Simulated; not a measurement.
# Cs on Al(110), longbridge start, 2x2 cell: work function, bands and core levels, part 5 of 5

Wanted: core-level shifts and unfolded surface bands for Cs on Al(110), longbridge start, 2x2 cell. Spin–orbit coupling is left out of the bands throughout.

DFT, PBE, plane-wave PAW, default files, scalar-relativistic.

So far, work function, upper face (eV): step 2 (the clean face) 3.95; step 3 (relaxation) 1.35; step 4 (layer-resolved bands, DOS and potential) 1.37.

### 6. Density and potential on the grid

The density, the localisation function and the potential are written on the grid, to look at the bonding.

input.yaml reads:

```yaml
crystal:
  lattice:
    - [8.08, 0.0, 0.0]
    - [0.0, 5.713422792, 0.0]
    - [0.0, 0.0, 23.213422792]
  atoms:
    - { symbol: Cs, position: [0.2500158643, 0.0, 0.6820843872] }
    - { symbol: Al, position: [-0.0144766699, 0.0, 0.5633979725] }
    - { symbol: Al, position: [0.5144776356, 0.0, 0.5633959203] }
    - { symbol: Al, position: [0.0013359733, 0.5, 0.5689126824] }
    - { symbol: Al, position: [0.498663954, 0.5, 0.5689125709] }
    - { symbol: Al, position: [0.249999477, 0.2493859677, 0.5095997289] }
    - { symbol: Al, position: [0.7500008605, 0.2568732713, 0.5069507808] }
    - { symbol: Al, position: [0.249999477, 0.7506140323, 0.5095997289] }
    - { symbol: Al, position: [0.7500008605, 0.7431267287, 0.5069507808] }
    - { symbol: Al, position: [0.0, 0.0, 0.446151845] }
    - { symbol: Al, position: [0.5, 0.0, 0.446151845] }
    - { symbol: Al, position: [0.0, 0.5, 0.446151845] }
    - { symbol: Al, position: [0.5, 0.5, 0.446151845] }
    - { symbol: Al, position: [0.25, 0.25, 0.384620389] }
    - { symbol: Al, position: [0.75, 0.25, 0.384620389] }
    - { symbol: Al, position: [0.25, 0.75, 0.384620389] }
    - { symbol: Al, position: [0.75, 0.75, 0.384620389] }
    - { symbol: Al, position: [0.0, 0.0, 0.323088933] }
    - { symbol: Al, position: [0.5, 0.0, 0.323088933] }
    - { symbol: Al, position: [0.0, 0.5, 0.323088933] }
    - { symbol: Al, position: [0.5, 0.5, 0.323088933] }
kpoints:
  mp_grid: { grid: [6, 8, 1] }
scf:
  occupations: { method: fermi_dirac, width: 0.05 }
  n_extra_bands: 16
hamiltonian:
  xc: pbe
  pseudopotentials: { kind: paw }
output:
  forces: true
  write_density: true
  write_potential: true
  elf: true
  volumetric_format: npy
efield:
  axis: 3
  dipole_correction: true
```

Launch:

```bash
dft run input.yaml --threads 4 --pin off --max-ram 12288MiB --backend cpu --events-out ev --progress --plain --runs-dir out
```

Numbers of over 12 decimals in the logs are rounded to 6 here.

What it wrote:

```text
[...]
Crystal: 21 atoms, lattice volume = 1071.635 Å³
Basis set: ecut = 420 eV, 20969 PW (Γ), exchange–correlation on 120×80×320 points (8 copies of the dense FFT grid, shifted against one another)
Bands: 51, of which v1, the nominal top of the filled ones, is band 35 counted from 1 (34 counted from 0)
Symmetry: 2 space group operations
[...]
k-points: 20 of 48 (time reversal used)
[...]
SCF iter   1: F=—  HF=-16416.009705 eV  |F-HF|=—  |Δ(HF+E_count)|=         —  Δρ=1.23e-3  dr2=6.42e-2  ethr=1.77e-3  p=0.698 e·Å  D=1.18e-1 V/Å  ΔV_dip=-2.74 eV  dr2_dipole=2.85e-2  V_vac-E_F(+/−)=1.22/3.96 eV  ⟨swp⟩=19.4  Hψ=8779  notcnv=0  defer=7
[...]
SCF iter   8: F=-16416.018335 eV  HF=-16416.018335 eV  |F-HF|=3.75e-9  |Δ(HF+E_count)|=   7.78e-8  Δρ=6.15e-7  dr2=1.55e-8  ethr=1.45e-10  p=0.649 e·Å  D=1.10e-1 V/Å  ΔV_dip=-2.54 eV  dr2_dipole=3.89e-9  V_vac-E_F(+/−)=1.37/3.91 eV  ⟨swp⟩=30.2  Hψ=10032  notcnv=0
[...]
SCF 1 converged in 8 iterations: F = -16416.018335 eV  dr2 = 1.55e-8
[...]
SCF converged after 8 iterations
Free energy (F): -16416.018335 eV
[...]
Internal energy: -16415.926835 eV  (E = F + TS)
E sigma→0 (E₀):  -16415.972585 eV
Entropy (-TS):   -0.091500 eV (-4.357 meV/atom)
Fermi energy:    1.090195 eV
Dipole field:    D = 0.109594 V/Å  (p = 0.649040 e·Å, saw-weighted, corrected)
Work function:   Φ+ = 1.3687 eV   Φ− = 3.9131 eV
[...]
--- Forces (eV/Å), atoms counted from 1 ---
  atom   1  Cs    -0.00008212     0.00000000    -0.00572005
  atom   2  Al    -0.02183424     0.00000000    -0.10261322
  atom   3  Al     0.02186093     0.00000000    -0.10258528
  atom   4  Al     0.02638771     0.00000000    -0.07399464
  atom   5  Al    -0.02637762     0.00000000    -0.07399794
  atom   6  Al     0.00000970     0.00483241    -0.01944957
  atom   7  Al     0.00000346    -0.00351121    -0.02148471
  atom   8  Al     0.00000970    -0.00483241    -0.01944957
  atom   9  Al     0.00000346     0.00351121    -0.02148471
  atom  10  Al     0.01126862     0.00000000    -0.22460414
  atom  11  Al    -0.01126222     0.00000000    -0.22469864
  atom  12  Al     0.10917158     0.00000000    -0.00023436
  atom  13  Al    -0.10916502     0.00000000    -0.00021377
  atom  14  Al    -0.00000247    -0.00850127    -0.05448928
  atom  15  Al     0.00000383    -0.04740869    -0.12346753
  atom  16  Al    -0.00000247     0.00850127    -0.05448928
  atom  17  Al     0.00000383     0.04740869    -0.12346753
  atom  18  Al    -0.01333326     0.00000000     0.30786568
  atom  19  Al     0.01333281     0.00000000     0.30786634
  atom  20  Al     0.01914792     0.00000000     0.31532824
  atom  21  Al    -0.01914449     0.00000000     0.31534511
  max |Σ_I F_I| component: 3.88e-5 eV/Å
--- Band table (eV; the first three rows and the last of 20) ---
  k-point 0: bands = [... 31 lower, 0.1221, 0.2470, 0.2845, 0.8841, 1.2845, 1.3872, 1.5252, 1.6632, ... 12 higher]
  k-point 1: bands = [... 31 lower, 0.3020, 0.3116, 0.4200, 0.7627, 0.8431, 1.0017, 1.5897, 1.7123, ... 12 higher]
  k-point 2: bands = [... 31 lower, 0.4083, 0.5039, 0.6345, 0.9872, 1.1667, 1.3988, 1.4564, 1.5704, ... 12 higher]
  k-point 19: bands = [... 31 lower, 0.4670, 0.8395, 0.9406, 0.9527, 0.9642, 1.9562, 1.9781, 2.1201, ... 12 higher]
```

It took 21 s on 4 threads of Intel Xeon 6975P-C (Granite Rapids), shared host; peak memory 2.2 GiB; 83 s of CPU time.

Valence density in the ca plane at fractional y = 0.000, with atoms of Cs and Al within 0.2 Å of it. It is the smooth field of the valence electrons, not physical close to the nuclei.

Ten steps, logarithmic in the rise over the least value, from '0' (0.0 e/Å³) to '9' (1.1 e/Å³), each cell a mean:
```
55445666664456666544554321100000000000000000
55556666666566666655554321000000000000000000
45566666666666666665543210000000000000000000
34455666665556666665432110000000000000000000
23445666655555666554332100000000000000000000
23445666655555666554322100000000000000000000
23455666655555666655432110000000000000000000
34556666666666666665543210000000000000000000
45566666666666666665554211000000000000000000
55555666665556666545554321100000000000000000
55444666654456666544565322111000000000000000
55545666664456666545655433332100000000000000
55556666665566666666654456654310000000000000
45566666666666666665545678987531000000000000
34455666665556666655445799998642000000000000
23445666655555666554346898799752100000000000
23345666655555666554346998699852100000000000
23455666655556666554446899999742000000000000
34556666666666666655545789998631000000000000
45566666666666666666554567776421000000000000
55555666665556666655654444443210000000000000
55444666654456666544565332221100000000000000
```
Columns run along c (16.0 Å, from fractional 0.28 to 0.97 of the cell), rows up along a (8.1 Å). Atoms in or near the plane, at fractional coordinates: Cs at (0.68, 0.25), Al at (0.56, 0.99), Al at (0.56, 0.51), Al at (0.45, 0.00), Al at (0.45, 0.50), Al at (0.32, 0.00), Al at (0.32, 0.50).

Electrostatic potential energy in the ca plane at fractional y = 0.000, with atoms of Cs and Al within 0.2 Å of it. With pseudopotentials it is smooth inside the atoms' cores, unlike the true potential.

Values in eV, 12 rows by 16 columns, each cell a mean:
```
-10 -13  -2 -11 -12  -3 -12 -10   3   3   3   3   3   3   3   4
 -1  -4   1  -2  -3   1  -6  -2   4   4   4   3   3   3   3   4
  4   3   0   2   2   1   2   4   4   4   4   4   3   3   4   4
  3   2   1   2   2   1   2   3   4   4   4   4   3   3   4   4
 -4  -9   1  -5  -7   0 -10  -5   4   4   4   3   3   3   3   4
-11 -11  -4 -12 -12  -5 -10 -11   2   3   3   3   3   3   3   4
-11 -13  -3 -12 -13  -2 -13  -9   1   0   1   2   3   3   3   4
 -1  -4   1  -2  -3   2  -1   0  -4 -15  -6   2   3   3   3   4
  4   3   0   2   2   1   3   3 -11 -18 -13   1   3   3   3   4
  3   2   1   2   2   1   2   3 -10 -18 -12   1   3   3   3   4
 -4  -9   1  -5  -7   1  -5  -2  -2 -11  -3   2   3   3   3   4
-11 -11  -4 -12 -12  -4 -12 -10   2   1   2   3   3   3   3   4
```
Columns run along c (16.0 Å, from fractional 0.28 to 0.97 of the cell; values clipped at the 3rd and 97th percentile), rows up along a (8.1 Å). Atoms in or near the plane, at fractional coordinates: Cs at (0.68, 0.25), Al at (0.56, 0.99), Al at (0.56, 0.51), Al at (0.45, 0.00), Al at (0.45, 0.50), Al at (0.32, 0.00), Al at (0.32, 0.50).

ELF in the ca plane at fractional y = 0.000, with atoms of Cs and Al within 0.2 Å of it. It is the smooth field of the valence electrons, not physical close to the nuclei.

Ten even steps from '0' (0.00) to '9' (0.88), each cell a mean:
```
96221466730116775132599620000000000000000000
98535766763247776312798731000000000000000000
77777766665566677766776531000000000000000000
34566666554445566666543210000000000000000000
12345666543334556543221000000000000000000000
01234666533233455543210000000000000000000000
23455666543334566654432100000000000000000000
56777766665555667776665421000000000000000000
88666766764457777534788631000000000000000000
97212566741027775111699730000000000000000000
96351366721206774042598510000000000000000000
96221466730116775211696211222100000000000000
98434666763247767646873136776410000000000000
77777766665566667777631489999741000000000000
44566666554445666654312898899852000000000000
12235666543334566542104992169962000000000000
11234666533234566542105981049973000000000000
23445666544344566653213896589962000000000000
66677766665556666766422699999841000000000000
88656766764457667767752258997520000000000000
97212566741026776423785113554210000000000000
96351366721206774131598410010000000000000000
```
Columns run along c (16.0 Å, from fractional 0.28 to 0.97 of the cell), rows up along a (8.1 Å). Atoms in or near the plane, at fractional coordinates: Cs at (0.68, 0.25), Al at (0.56, 0.99), Al at (0.56, 0.51), Al at (0.45, 0.00), Al at (0.45, 0.50), Al at (0.32, 0.00), Al at (0.32, 0.50).

### 7. Other settings

This step: DFT, PBE, plane-wave PAW, default files, scalar-relativistic; changed: scf.convergence.dr2_threshold = 1e-08, scf.mixing.algorithm = "msr1", scf.mixing.beta = 0.05, scf.mixing.ndim = 4, total_charge = 1.

Other settings are tried.

input.yaml, as its differences from that of step 6:

```diff
@@ -31,3 +31,5 @@
   occupations: { method: fermi_dirac, width: 0.05 }
-  n_extra_bands: 16
+  n_extra_bands: 28
+  convergence: { dr2_threshold: 1.0e-08 }
+  mixing: { algorithm: msr1, beta: 0.05, ndim: 4 }
 hamiltonian:
@@ -37,6 +39,15 @@
   forces: true
-  write_density: true
   write_potential: true
-  elf: true
-  volumetric_format: npy
+  volumetric_format: []
+  dos:
+    projected:
+      site_lists:
+        adsorbate: [0]
+        layer_1: [1, 2, 3, 4]
+        layer_2: [5, 6, 7, 8]
+        layer_3: [9, 10, 11, 12]
+        other_layers: [13, 14, 15, 16, 17, 18, 19, 20]
+    de: 0.05
+    e_range: [-30, 12]
+    method: { smearing: { sigma: 0.15, scheme: gaussian } }
 efield:
@@ -44 +55,2 @@
   dipole_correction: true
+total_charge: 1
```

What it wrote:

```text
Error: efield: with total_charge ≠ 0 without external_charges — the saw-weighted dipole of a charged cell depends on the ramp position (the isolated-slab reference a dipole correction restores does not exist for a charged slab), so the field energy is ill-defined under the jellium convention; neutralise the cell or drop the efield: block, which crystal.periodic lets a charged slab do
```

The job ended after 0.02 s (4 threads; peak memory 0.06 GiB).

The input was rejected at the start.

The program's message: “Error: efield: with total_charge ≠ 0 without external_charges — the saw-weighted dipole of a charged cell depends on the ramp position (the isolated-slab reference a dipole correction restores does no …”

### 8. What came out

| Item | Value |
| --- | --- |
| work function | 1.37 eV (other face 3.91 eV) |
| change from the clean face | -2.58 eV |
| Al core shifts among the listed atoms, from the last listed one | -0.16 to +0.00 eV |

In words: The Fermi level of Cs on Al(110), longbridge start, 2x2 cell lies 1.37 eV (other face 3.91 eV) below the vacuum, a change of -2.58 eV from the clean face. The sign fits the charge transfer: Cs is less electronegative than the metal and gives charge to it, a dipole that lowers the barrier. Only the strongest levels a point were stored, too few to count surface states. After relaxation Cs1 stands 2.69 Å above the top layer, bonded to 2 Al atoms at 3.49 Å. The bare lower face differs from the lower face of the clean 1×1 slab by 0.03 eV, a measure of the error from mesh and slab. Core shifts: Al -0.16 to +0.00 eV. Among the sites run, the most bound Al 2p level is that of Al10 (layer 3), bonded to 12 Al; the least bound, 0.16 eV shallower, that of Al3 (layer 1), bonded to 7 Al and 1 Cs. At 21.2 eV the valence spectrum has its highest listed peak within 10.8 eV at 10.4 eV (Cs 5p). At 1486.7 eV the valence spectrum has its highest listed peak within 13 eV at 10.4 eV (Cs 5p). The shell named is the one with most of the intensity, cross sections included, not always the one with most states there. Spin–orbit coupling is left out, which matters for the heavy atoms here. The slab's own atoms span 5.7 Å, so bulk bands appear as a few quantum-well levels, and states of the two faces can mix. The program warns of density or levels in the vacuum in some of these runs, so vacuum levels and energy differences can be a little off.

[Logs are printed without paths, hosts, clocks, repeated set-up lines and the standing remarks that a program may print on its own settings, such as how far it seeks lower states.]

[Hosts, paths, dates, database ids (printed as entryN), source tags and the programs' standing remarks are cut or masked in the printed files.]

[Maps of the electrostatic potential energy from the program leave out the sawtooth potential of an applied field or a dipole correction, so their vacuum need not be flat; work functions include it.]
